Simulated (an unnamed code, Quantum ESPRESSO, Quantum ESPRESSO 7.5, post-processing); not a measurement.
## Gate doping of 1T-ZnF2, 1 layer

Aim: where the induced charge goes and how the bands change when 1T-ZnF2, 1 layer is doped by a gate.

Calculated with Quantum ESPRESSO 7.5; plane-wave DFT, PBE, GBRV ultrasoft pseudopotentials (geometry by the unnamed code with PAW datasets; geometry under PBE).

This is a report of a sequence of runs, with most program output left out.

### Step 1. The starting structure

The cell holds 3 atoms: 2 F and 1 Zn. Cell: a = 2.439 Å, b = 2.439 Å, c = 24.075 Å, α = 90.0°, β = 90.0°, γ = 120.0°. It derives from ZnF2. Vacuum lies along c.

Structure file:

```cif
data_structure
_symmetry_space_group_name_H-M 'P 1'
_symmetry_Int_Tables_number 1
_cell_length_a 2.4389
_cell_length_b 2.4389
_cell_length_c 24.0749
_cell_angle_alpha 90.000
_cell_angle_beta 90.000
_cell_angle_gamma 120.000
_cell_volume 124.02
loop_
_atom_site_label
_atom_site_type_symbol
_atom_site_fract_x
_atom_site_fract_y
_atom_site_fract_z
_atom_site_occupancy
F1 F 0.66667 0.33333 0.45691 1
Zn2 Zn 0.00000 0.00000 0.50000 1
F3 F 0.33333 0.66667 0.54309 1
```

This sheet is a model structure: its symmetry is held, and its stability is not tested here.

### Step 2. Geometry from the unnamed code

The geometry comes first, from a plane-wave PAW code, so that the later runs on this slab share one structure.

The input, input.yaml:

```yaml
crystal:
  lattice:
    - [2.438894, 0.0, 0.0]
    - [-1.219447, 2.1121441611, 0.0]
    - [0.0, 0.0, 24.0748651544]
  atoms:
    - { symbol: F, position: [0.6666666667, 0.3333333333, 0.4569080628] }
    - { symbol: Zn, position: [0.0, 0.0, 0.5] }
    - { symbol: F, position: [0.3333333333, 0.6666666667, 0.5430919372] }
kpoints:
  mp_grid: { grid: [12, 12, 1] }
hamiltonian:
  xc: pbe
scf:
  occupations: { method: fermi_dirac, width: 0.05 }
  convergence: { dr2_threshold: 1.0e-08 }
efield:
  axis: 3
  dipole_correction: true
  ramp_position: 0.97
  ramp_width: 0.04
relax:
  f_tol: 0.01
  cell: { fix: [c, alpha, beta] }
output:
  write_potential: true
  write_density: true
  volumetric_format: npy
```

Started as:

```
$ dft run input.yaml --threads 4 --pin off --max-ram 8192MiB --backend cpu --events-out ev --progress --plain --runs-dir out
```

The job ended after 20 s (4 threads of Arm Neoverse V2, shared host; peak memory 0.47 GiB).

The steps of the relaxation:

| step | energy less that of the first step (eV) | largest force component (eV/Å) | pressure (GPa) | volume (Å³) |
| --- | --- | --- | --- | --- |
| 1 | 0.0000 | 8.9191 | 31.61 | 124.02 |
| 2 | -2.8067 | 4.5660 | 17.05 | 136.40 |
| 3 | -4.2831 | 1.6751 | 7.37 | 149.50 |
| 4 | -4.7777 | 0.3296 | 1.59 | 163.08 |
| 5 | -4.8165 | 0.0063 | -0.45 | 169.35 |
| 6* | -5.3206 | 0.1099 | 3.03 | 169.35 |
| 7 | -5.5739 | 0.1162 | 1.47 | 182.46 |
| 8 | -5.6799 | 0.1018 | 0.16 | 197.29 |
| 9 | -5.6770 | 0.0212 | -0.14 | 201.46 |
| 10 | -5.6784 | 0.0093 | -0.04 | 200.90 |
| 11* | -5.7878 | 0.0173 | 0.53 | 200.90 |
| 12 | -5.7996 | 0.0032 | 0.21 | 206.13 |
| 13 | -5.7984 | 0.0174 | -0.02 | 209.79 |
| 14 | -5.7984 | 0.0009 | 0.01 | 209.79 |
| 15* | -5.8099 | 0.0007 | 0.03 | 209.79 |

Relaxation steps marked * repeat the geometry before them on a plane-wave basis chosen anew for their cell, so energy and pressure can jump there.

| cell as run | before | after | change |
| --- | --- | --- | --- |
| a (Å) | 2.439 | 3.172 | +30.1 % |
| b (Å) | 2.439 | 3.172 | +30.1 % |

The atoms that moved most (Å, along periodic axes as changes of fractional coordinates times the final cell, across vacuum about the mean position):

| atom | dx | dy | dz | length |
| --- | --- | --- | --- | --- |
| F3 | 0.000 | 0.000 | -0.057 | 0.057 |
| F1 | 0.000 | 0.000 | 0.057 | 0.057 |

Final coordinates:

```xyz
3
Lattice="3.1721 0.0000 0.0000 -1.5861 2.7471 0.0000 0.0000 0.0000 24.0749" Properties=species:S:1:pos:R:3
F     1.5861    0.9157   11.0567
Zn    0.0000    0.0000   12.0374
F     0.0000    1.8314   13.0181
```

Read from the output:

```
free energy                                                      : -4936.8926 eV
Fermi energy                                                     : -4.671 eV
gap by band count                                                : 4.546 eV
symmetry operations                                              : 6
dipole along the normal                                          : 2.53e-5 e·Å
vacuum level at the upper face over a Fermi level inside the gap : 6.707 eV
vacuum level at the lower face over a Fermi level inside the gap : 6.708 eV
```

### Step 3. Ground state: neutral sheet, no gate

The neutral sheet is the reference for densities and bands.

Level of this step: plane-wave DFT, PBE, GBRV ultrasoft pseudopotentials (Quantum ESPRESSO 7.5).

The input, g0.in:

```
&control
  prefix = 'g0'
  outdir = './out'
  pseudo_dir = './pseudo'
  calculation = 'scf'
  tprnfor = .true.
  tefield = .true.
  dipfield = .true.
/
&system
  ibrav = 0
  nat = 3
  ntyp = 2
  ecutwfc = 40
  ecutrho = 200
  occupations = 'smearing'
  smearing = 'fd'
  degauss = 0.004
  edir = 3
  emaxpos = 0.228915
  eopreg = 0.01
  eamp = 0.0
  nbnd = 23
/
&electrons
  conv_thr = 1e-07
  mixing_beta = 0.4
  electron_maxstep = 120
  mixing_mode = 'local-TF'
/
ATOMIC_SPECIES
  F   18.9984  f_pbe_v1.4.uspp.F.UPF
  Zn  65.3800  zn_pbe_v1.uspp.F.UPF
CELL_PARAMETERS angstrom
  3.17212205224709 -0.00000000000000 0.00000000000000
  -1.58606102612354 2.74713828115081 0.00000000000000
  0.00000000000000 0.00000000000000 24.07486515440000
ATOMIC_POSITIONS crystal
  F   0.666666666667 0.333333333333 0.459264699855
  Zn  0.000000000000 -0.000000000000 0.500000083733
  F   0.333333333333 0.666666666667 0.540735216412
K_POINTS automatic
  18 18 1 0 0 0
```

Started as:

```
$ OMP_NUM_THREADS=1 mpirun -n 4 pw.x -nk 4 -in g0.in > g0.out
```

Numbers from this step:

* free energy: -7605.0492 eV
* Fermi energy: -4.609 eV
* dipole along the normal: 8.33e-5 e·Å
* valence top, on the run's zero: -6.871 eV
* conduction bottom, on the run's zero: -2.333 eV
* gap by band count: 4.538 eV

The run needed 15 iterations to bring the estimated error under 1e-07 Ry.

### Step 4. Valence density

plot_num = 0 writes the valence density.

The input, g0.rho.in:

```
&inputpp
  prefix = 'g0'
  outdir = './out'
  filplot = 'g0.rho.dat'
  plot_num = 0
/
```

Started as:

```
$ OMP_NUM_THREADS=1 mpirun -n 4 pp.x -in g0.rho.in > g0.rho.out
```

Numbers from this step:

| Item | Value |
| --- | --- |
| electrons by integration | 34.00 e |

The valence density, planar mean oscillates, so the rows of the table below give means over windows of 1 Å about each position, cut where the curve ends. Its maxima inside the range that stand out by 2 % of the span (Å: e/Å³): 11.0: 1.07, 12.0: 3.52, 13.0: 1.07. Its minima: 11.5: 0.773, 12.6: 0.773.

Mean over planes. Valence density, planar mean against z; means over each step:

| z (Å) | valence density, planar mean (e/Å³) |
| --- | --- |
| 8 | 2.7e-5 |
| 9 | 0.00109 |
| 10 | 0.0596 |
| 11 | 0.796 |
| 12 | 2.12 |
| 13 | 0.839 |
| 14 | 0.0810 |
| 15 | 0.00143 |
| 16 | 3.5e-5 |

Valence density in the ca plane at fractional y = 0.333, with atoms of F within 0.2 Å of it. It is the smooth field of the valence electrons, not physical close to the nuclei.

Ten steps, logarithmic in the rise over the least value, from '0' (0 e/Å³) to '9' (11 e/Å³), each cell a mean:
```
00000000000000000012443211110000000000000000
00000000000000000025886310000000000000000000
00000000000000000036997310000000000000000000
00000000000000000025786311000000000000000000
00000000000000000012443211110000000000000000
00000000000000000000112222221000000000000000
00000000000000000000012333321000000000000000
00000000000000000001122222221000000000000000
```
Columns run along c (16.0 Å, from fractional 0.15 to 0.81 of the cell), rows up along a (3.2 Å). Atoms in or near the plane, at fractional coordinates: F at (0.46, 0.67).

### Step 5. Potential by pp.x

The neutral sheet's potential is written as the reference.

The input, g0.pot.in:

```
&inputpp
  prefix = 'g0'
  outdir = './out'
  filplot = 'g0.pot.dat'
  plot_num = 11
/
```

Started as:

```
$ OMP_NUM_THREADS=1 mpirun -n 4 pp.x -in g0.pot.in > g0.pot.out
```

### Step 6. Bands along a path: neutral sheet, no gate

The density is frozen and the levels are solved along a path.

g0.bands.in, as its differences from the input of step 3:

```diff
@@ -1,7 +1,6 @@
 &control
-  prefix = 'g0'
+  prefix = 'g0.bands'
   outdir = './out'
   pseudo_dir = './pseudo'
-  calculation = 'scf'
-  tprnfor = .true.
+  calculation = 'bands'
   tefield = .true.
@@ -41,3 +40,7 @@
   F   0.333333333333 0.666666666667 0.540735216412
-K_POINTS automatic
-  18 18 1 0 0 0
+K_POINTS crystal_b
+4
+  0.0000000000 0.0000000000 0.0000000000 14
+  0.5000000000 0.0000000000 0.0000000000 14
+  0.3333333333 0.3333333333 0.0000000000 14
+  0.0000000000 0.0000000000 0.0000000000 1
```

Started as:

```
$ cp -r out/g0.save out/g0.bands.save
$ cp out/g0.xml out/g0.bands.xml
$ OMP_NUM_THREADS=1 mpirun -n 4 pw.x -nk 4 -in g0.bands.in > g0.bands.out
```

Read from the output:

* valence top, on the run's zero: -6.872 eV
* conduction bottom, on the run's zero: -2.334 eV

Band numbers count within the set of bands kept for display. Electronic bands along the path, in eV, zero at the highest filled level of the SCF mesh; v1 is the highest filled band, c1 the lowest empty one:

| point | v4 | v3 | v2 | v1 | c1 |
| --- | --- | --- | --- | --- | --- |
| Γ | -1.45 | -1.15 | 0.00 | 0.00 | 4.54 |
| halfway | -1.63 | -1.03 | -0.56 | -0.07 | 6.30 |
| M | -2.30 | -1.53 | -0.33 | -0.03 | 8.41 |
| halfway | -1.90 | -1.63 | -0.32 | -0.21 | 8.64 |
| K | -1.89 | -1.89 | -0.32 | -0.32 | 8.92 |
| halfway | -1.68 | -1.07 | -0.49 | -0.21 | 6.77 |
| Γ | -1.45 | -1.15 | 0.00 | 0.00 | 4.54 |

Along this path the valence top lies at Γ and the conduction bottom at Γ. The valence levels at Γ and M lie only 0.03 eV apart, so strain, functional or spin-orbit coupling can change their order.

### Step 7. SCF with pw.x: charge 0.0103 e against a gate

gate = .true. adds a charged plate at zgate that balances tot_charge; a barrier (block_1 to block_2, block_height) keeps the electrons off it, and dipfield leaves the far side free of field. Negative tot_charge adds electrons. The total energies that the log prints beside a gate are not used here.

g1.in, as its differences from the input of step 3:

```diff
@@ -1,3 +1,3 @@
 &control
-  prefix = 'g0'
+  prefix = 'g1'
   outdir = './out'
@@ -8,2 +8,3 @@
   dipfield = .true.
+  gate = .true.
 /
@@ -22,2 +23,8 @@
   eamp = 0.0
+  zgate = 0.240915
+  block = .true.
+  block_1 = 0.157841
+  block_2 = 0.323989
+  block_height = 2.0
+  tot_charge = 0.0103
   nbnd = 23
@@ -29,2 +36,3 @@
   mixing_mode = 'local-TF'
+  startingpot = 'file'
 /
```

Started as:

```
$ cp -r out/g0.save out/g1.save
$ OMP_NUM_THREADS=1 mpirun -n 4 pw.x -nk 4 -in g1.in > g1.out
```

Read from the output:

```
Fermi energy : -6.787 eV
```

The run needed 11 iterations to bring the estimated error under 1e-07 Ry.

### Step 8. Valence density

The input, g1.rho.in:

```
&inputpp
  prefix = 'g1'
  outdir = './out'
  filplot = 'g1.rho.dat'
  plot_num = 0
/
```

Started as:

```
$ OMP_NUM_THREADS=1 mpirun -n 4 pp.x -in g1.rho.in > g1.rho.out
```

Numbers from this step:

```
electrons by integration : 33.99 e
```

The density integrates to 33.990 electrons, as the 33.99 of the input ask.

### Step 9. Electrostatic potential

The potential should show the barrier, the kink at the plate, the step of the dipole correction and a flat far side.

The input, g1.pot.in:

```
&inputpp
  prefix = 'g1'
  outdir = './out'
  filplot = 'g1.pot.dat'
  plot_num = 11
/
```

Started as:

```
$ OMP_NUM_THREADS=1 mpirun -n 4 pp.x -in g1.pot.in > g1.pot.out
```

Electrostatic potential energy of an electron, with the sawtooth; zero at the Fermi level. Table of potential energy, planar mean by z:

| z (Å) | potential energy, planar mean (eV) |
| --- | --- |
| 0 | 8.88 |
| 1 | 8.88 |
| 2 | 8.88 |
| 3 | 8.88 |
| 4 | 31.5 |
| 5 | 36.1 |
| 6 | 37.1 |
| 7 | 36.9 |
| 8 | 9.49 |
| 9 | 9.27 |
| 10 | 8.72 |
| 11 | -2.47 |
| 12 | -6.63 |
| 13 | -3.23 |
| 14 | 8.40 |
| 15 | 8.87 |
| 16 | 8.88 |
| 17 | 8.88 |
| 18 | 8.88 |
| 19 | 8.88 |
| 20 | 8.88 |
| 21 | 8.88 |
| 22 | 8.88 |
| 23 | 8.88 |

### Step 10. Induced charge

The planar mean oscillates, so the rows of the table below give means over windows of 0.5 Å about each position, cut where the curve ends. Its maxima inside the range that stand out by 2 % of the span (Å: e/Å³): 10.81: -3.6e-4, 11.81: -3.0e-5, 12.71: 1.8e-5. Its minima: 10.48: -6.9e-4, 11.15: -6.9e-4, 12.26: -2.8e-4, 13.04: -3.0e-4.

Table of planar mean by z; means over each step:

z (Å), planar mean (e/Å³) and a bar from the least value:
```
      6.0    0.00000 ##############################
      6.5    0.00000 ##############################
      7.0    0.00000 ##############################
      7.5    0.00000 #############################
      8.0    0.00000 #############################
      8.5   -0.00001 #############################
      9.0   -0.00004 ############################
      9.5   -0.00014 #######################
     10.0   -0.00040 ##########
     10.5   -0.00062 
     11.0   -0.00053 ####
     11.5   -0.00021 ###################
     12.0   -0.00013 #######################
     12.5   -0.00010 #########################
     13.0   -0.00017 #####################
     13.5   -0.00001 #############################
     14.0    0.00001 ##############################
     14.5    0.00000 ##############################
     15.0    0.00000 ##############################
     15.5    0.00000 ##############################
     16.0    0.00000 ##############################
```

The running integral, electrons below z by z:

| z (Å) | running integral, electrons below z (e/Å²) |
| --- | --- |
| 6 | -6.6e-9 |
| 7 | -1.6e-7 |
| 8 | -2.5e-6 |
| 9 | -2.0e-5 |
| 10 | -2.0e-4 |
| 11 | -7.5e-4 |
| 12 | -1.0e-3 |
| 13 | -0.00114 |
| 14 | -0.00119 |
| 15 | -0.00118 |
| 16 | -0.00118 |
| 17 | -0.00118 |
| 18 | -0.00118 |
| 19 | -0.00118 |
| 20 | -0.00118 |
| 21 | -0.00118 |
| 22 | -0.00118 |
| 23 | -0.00118 |

### Step 11. Self-consistent run: charge 0.0309 e against a gate

g2.in, as its differences from the input of step 7:

```diff
@@ -1,3 +1,3 @@
 &control
-  prefix = 'g1'
+  prefix = 'g2'
   outdir = './out'
@@ -28,3 +28,3 @@
   block_height = 2.0
-  tot_charge = 0.0103
+  tot_charge = 0.0309
   nbnd = 23
```

Started as:

```
$ cp -r out/g1.save out/g2.save
$ OMP_NUM_THREADS=1 mpirun -n 4 pw.x -nk 4 -in g2.in > g2.out
```

Read from the output:

| Property | Result |
| --- | --- |
| Fermi energy | -7.062 eV |

### Step 12. Valence density

The input, g2.rho.in:

```
&inputpp
  prefix = 'g2'
  outdir = './out'
  filplot = 'g2.rho.dat'
  plot_num = 0
/
```

Started as:

```
$ OMP_NUM_THREADS=1 mpirun -n 4 pp.x -in g2.rho.in > g2.rho.out
```

This step gave:

```
electrons by integration : 33.97 e
```

### Step 13. Electrostatic potential

plot_num = 11 writes the bare and Hartree potential. It leaves out exchange and correlation, which fade slowly, so it flattens close to the surface.

The input, g2.pot.in:

```
&inputpp
  prefix = 'g2'
  outdir = './out'
  filplot = 'g2.pot.dat'
  plot_num = 11
/
```

Started as:

```
$ OMP_NUM_THREADS=1 mpirun -n 4 pp.x -in g2.pot.in > g2.pot.out
```

### Step 14. Band structure: charge 0.0309 e against a gate

g2.bands.in, as its differences from the input of step 6:

```diff
@@ -1,3 +1,3 @@
 &control
-  prefix = 'g0.bands'
+  prefix = 'g2.bands'
   outdir = './out'
@@ -7,2 +7,3 @@
   dipfield = .true.
+  gate = .true.
 /
@@ -21,2 +22,8 @@
   eamp = 0.0
+  zgate = 0.240915
+  block = .true.
+  block_1 = 0.157841
+  block_2 = 0.323989
+  block_height = 2.0
+  tot_charge = 0.0309
   nbnd = 23
```

Started as:

```
$ cp -r out/g2.save out/g2.bands.save
$ cp out/g2.xml out/g2.bands.xml
$ OMP_NUM_THREADS=1 mpirun -n 4 pw.x -nk 4 -in g2.bands.in > g2.bands.out
```

This step gave:

* valence top, on the run's zero: -7.192 eV
* conduction bottom, on the run's zero: -2.585 eV
* gap by band count: 4.607 eV

Band numbers count within the set of bands kept for display. The electronic bands at the labelled points (eV, zero at the Fermi level; v1 is the highest filled band, c1 the lowest empty one):

| point | v4 | v3 | v2 | v1 | c1 |
| --- | --- | --- | --- | --- | --- |
| Γ | -1.55 | -1.22 | -0.13 | -0.13 | 4.48 |
| halfway | -1.75 | -1.12 | -0.67 | -0.20 | 6.23 |
| M | -2.46 | -1.61 | -0.43 | -0.16 | 8.30 |
| halfway | -2.04 | -1.72 | -0.43 | -0.33 | 8.53 |
| K | -2.04 | -2.02 | -0.44 | -0.41 | 8.80 |
| halfway | -1.80 | -1.17 | -0.59 | -0.33 | 6.68 |
| Γ | -1.55 | -1.22 | -0.13 | -0.13 | 4.48 |

Along this path the valence top lies at Γ and the conduction bottom at Γ. The valence levels at Γ and M lie only 0.03 eV apart, so strain, functional or spin-orbit coupling can change their order.

### Step 15. Induced charge

The planar mean oscillates, so the rows of the table below give means over windows of 0.5 Å about each position, cut where the curve ends. Its maxima inside the range that stand out by 2 % of the span (Å: e/Å³): 10.81: -0.00113, 11.81: -1.3e-4, 12.71: 5.3e-5. Its minima: 10.48: -0.00210, 11.15: -0.00209, 12.26: -8.5e-4, 13.04: -8.6e-4.

The planar mean by z; means over each step:

| z (Å) | planar mean (e/Å³) |
| --- | --- |
| 6.5 | -9.8e-8 |
| 7.0 | -5.1e-7 |
| 7.5 | -2.3e-6 |
| 8.0 | -7.6e-6 |
| 8.5 | -2.9e-5 |
| 9.0 | -1.1e-4 |
| 9.5 | -4.1e-4 |
| 10.0 | -0.00118 |
| 10.5 | -0.00187 |
| 11.0 | -0.00162 |
| 11.5 | -6.5e-4 |
| 12.0 | -4.2e-4 |
| 12.5 | -3.0e-4 |
| 13.0 | -4.8e-4 |
| 13.5 | -4.8e-5 |
| 14.0 | 2.3e-5 |
| 14.5 | 9.3e-6 |
| 15.0 | 2.6e-6 |
| 15.5 | 6.6e-7 |
| 16.0 | 1.7e-7 |

Running integral, electrons below z against z:

| z (Å) | running integral, electrons below z (e/Å²) |
| --- | --- |
| 7 | -1.6e-7 |
| 8 | -3.2e-6 |
| 9 | -4.5e-5 |
| 10 | -5.7e-4 |
| 11 | -0.00224 |
| 12 | -0.00301 |
| 13 | -0.00343 |
| 14 | -0.00356 |
| 15 | -0.00355 |
| 16 | -0.00355 |
| 17 | -0.00355 |
| 18 | -0.00355 |
| 19 | -0.00355 |
| 20 | -0.00355 |
| 21 | -0.00355 |
| 22 | -0.00355 |
| 23 | -0.00355 |

### Step 16. Ground state: charge 0.0618 e against a gate

g3.in, as its differences from the input of step 11:

```diff
@@ -1,3 +1,3 @@
 &control
-  prefix = 'g2'
+  prefix = 'g3'
   outdir = './out'
@@ -28,3 +28,3 @@
   block_height = 2.0
-  tot_charge = 0.0309
+  tot_charge = 0.0618
   nbnd = 23
```

Started as:

```
$ cp -r out/g2.save out/g3.save
$ OMP_NUM_THREADS=1 mpirun -n 4 pw.x -nk 4 -in g3.in > g3.out
```

This step gave:

| Property | Result |
| --- | --- |
| Fermi energy | -7.420 eV |

### Step 17. Density by pp.x

The input, g3.rho.in:

```
&inputpp
  prefix = 'g3'
  outdir = './out'
  filplot = 'g3.rho.dat'
  plot_num = 0
/
```

Started as:

```
$ OMP_NUM_THREADS=1 mpirun -n 4 pp.x -in g3.rho.in > g3.rho.out
```

Numbers from this step:

```
electrons by integration : 33.94 e
```

### Step 18. Potential by pp.x

The input, g3.pot.in:

```
&inputpp
  prefix = 'g3'
  outdir = './out'
  filplot = 'g3.pot.dat'
  plot_num = 11
/
```

Started as:

```
$ OMP_NUM_THREADS=1 mpirun -n 4 pp.x -in g3.pot.in > g3.pot.out
```

Each curve counts from the Fermi level of its own run.

The runs together. Potential energy against z:

| z (Å) | 1.2×10¹³ holes per cm² (eV) | 3.5×10¹³ holes per cm² (eV) | 7.1×10¹³ holes per cm² (eV) |
| --- | --- | --- | --- |
| 0 | 8.88 | 8.90 | 8.88 |
| 1 | 8.88 | 8.90 | 8.88 |
| 2 | 8.88 | 8.90 | 8.88 |
| 3 | 8.88 | 8.90 | 8.88 |
| 4 | 31.5 | 31.5 | 31.5 |
| 5 | 36.1 | 36.1 | 36.1 |
| 6 | 37.1 | 39.2 | 42.3 |
| 7 | 36.9 | 38.6 | 41.1 |
| 8 | 9.49 | 10.7 | 12.6 |
| 9 | 9.27 | 10.1 | 11.3 |
| 10 | 8.72 | 9.15 | 9.71 |
| 11 | -2.47 | -2.31 | -2.15 |
| 12 | -6.63 | -6.57 | -6.54 |
| 13 | -3.23 | -3.20 | -3.22 |
| 14 | 8.40 | 8.42 | 8.40 |
| 15 | 8.87 | 8.89 | 8.87 |
| 16 | 8.88 | 8.90 | 8.88 |
| 17 | 8.88 | 8.90 | 8.88 |
| 18 | 8.88 | 8.90 | 8.88 |
| 19 | 8.88 | 8.90 | 8.88 |
| 20 | 8.88 | 8.90 | 8.88 |
| 21 | 8.88 | 8.90 | 8.88 |
| 22 | 8.88 | 8.90 | 8.88 |
| 23 | 8.88 | 8.90 | 8.88 |

(Continued in part 2 of 2.)

[Logs are printed without paths, hosts, clocks, repeated set-up lines and the standing remarks that a program may print on its own settings, such as how far it seeks lower states.]

[Hosts, paths, dates, database ids (printed as entryN), source tags and the programs' standing remarks are cut or masked in the printed files.]

[Maps of the electrostatic potential energy from the unnamed code leave out the sawtooth potential of an applied field or a dipole correction, so their vacuum need not be flat; planar profiles and work functions include it.]
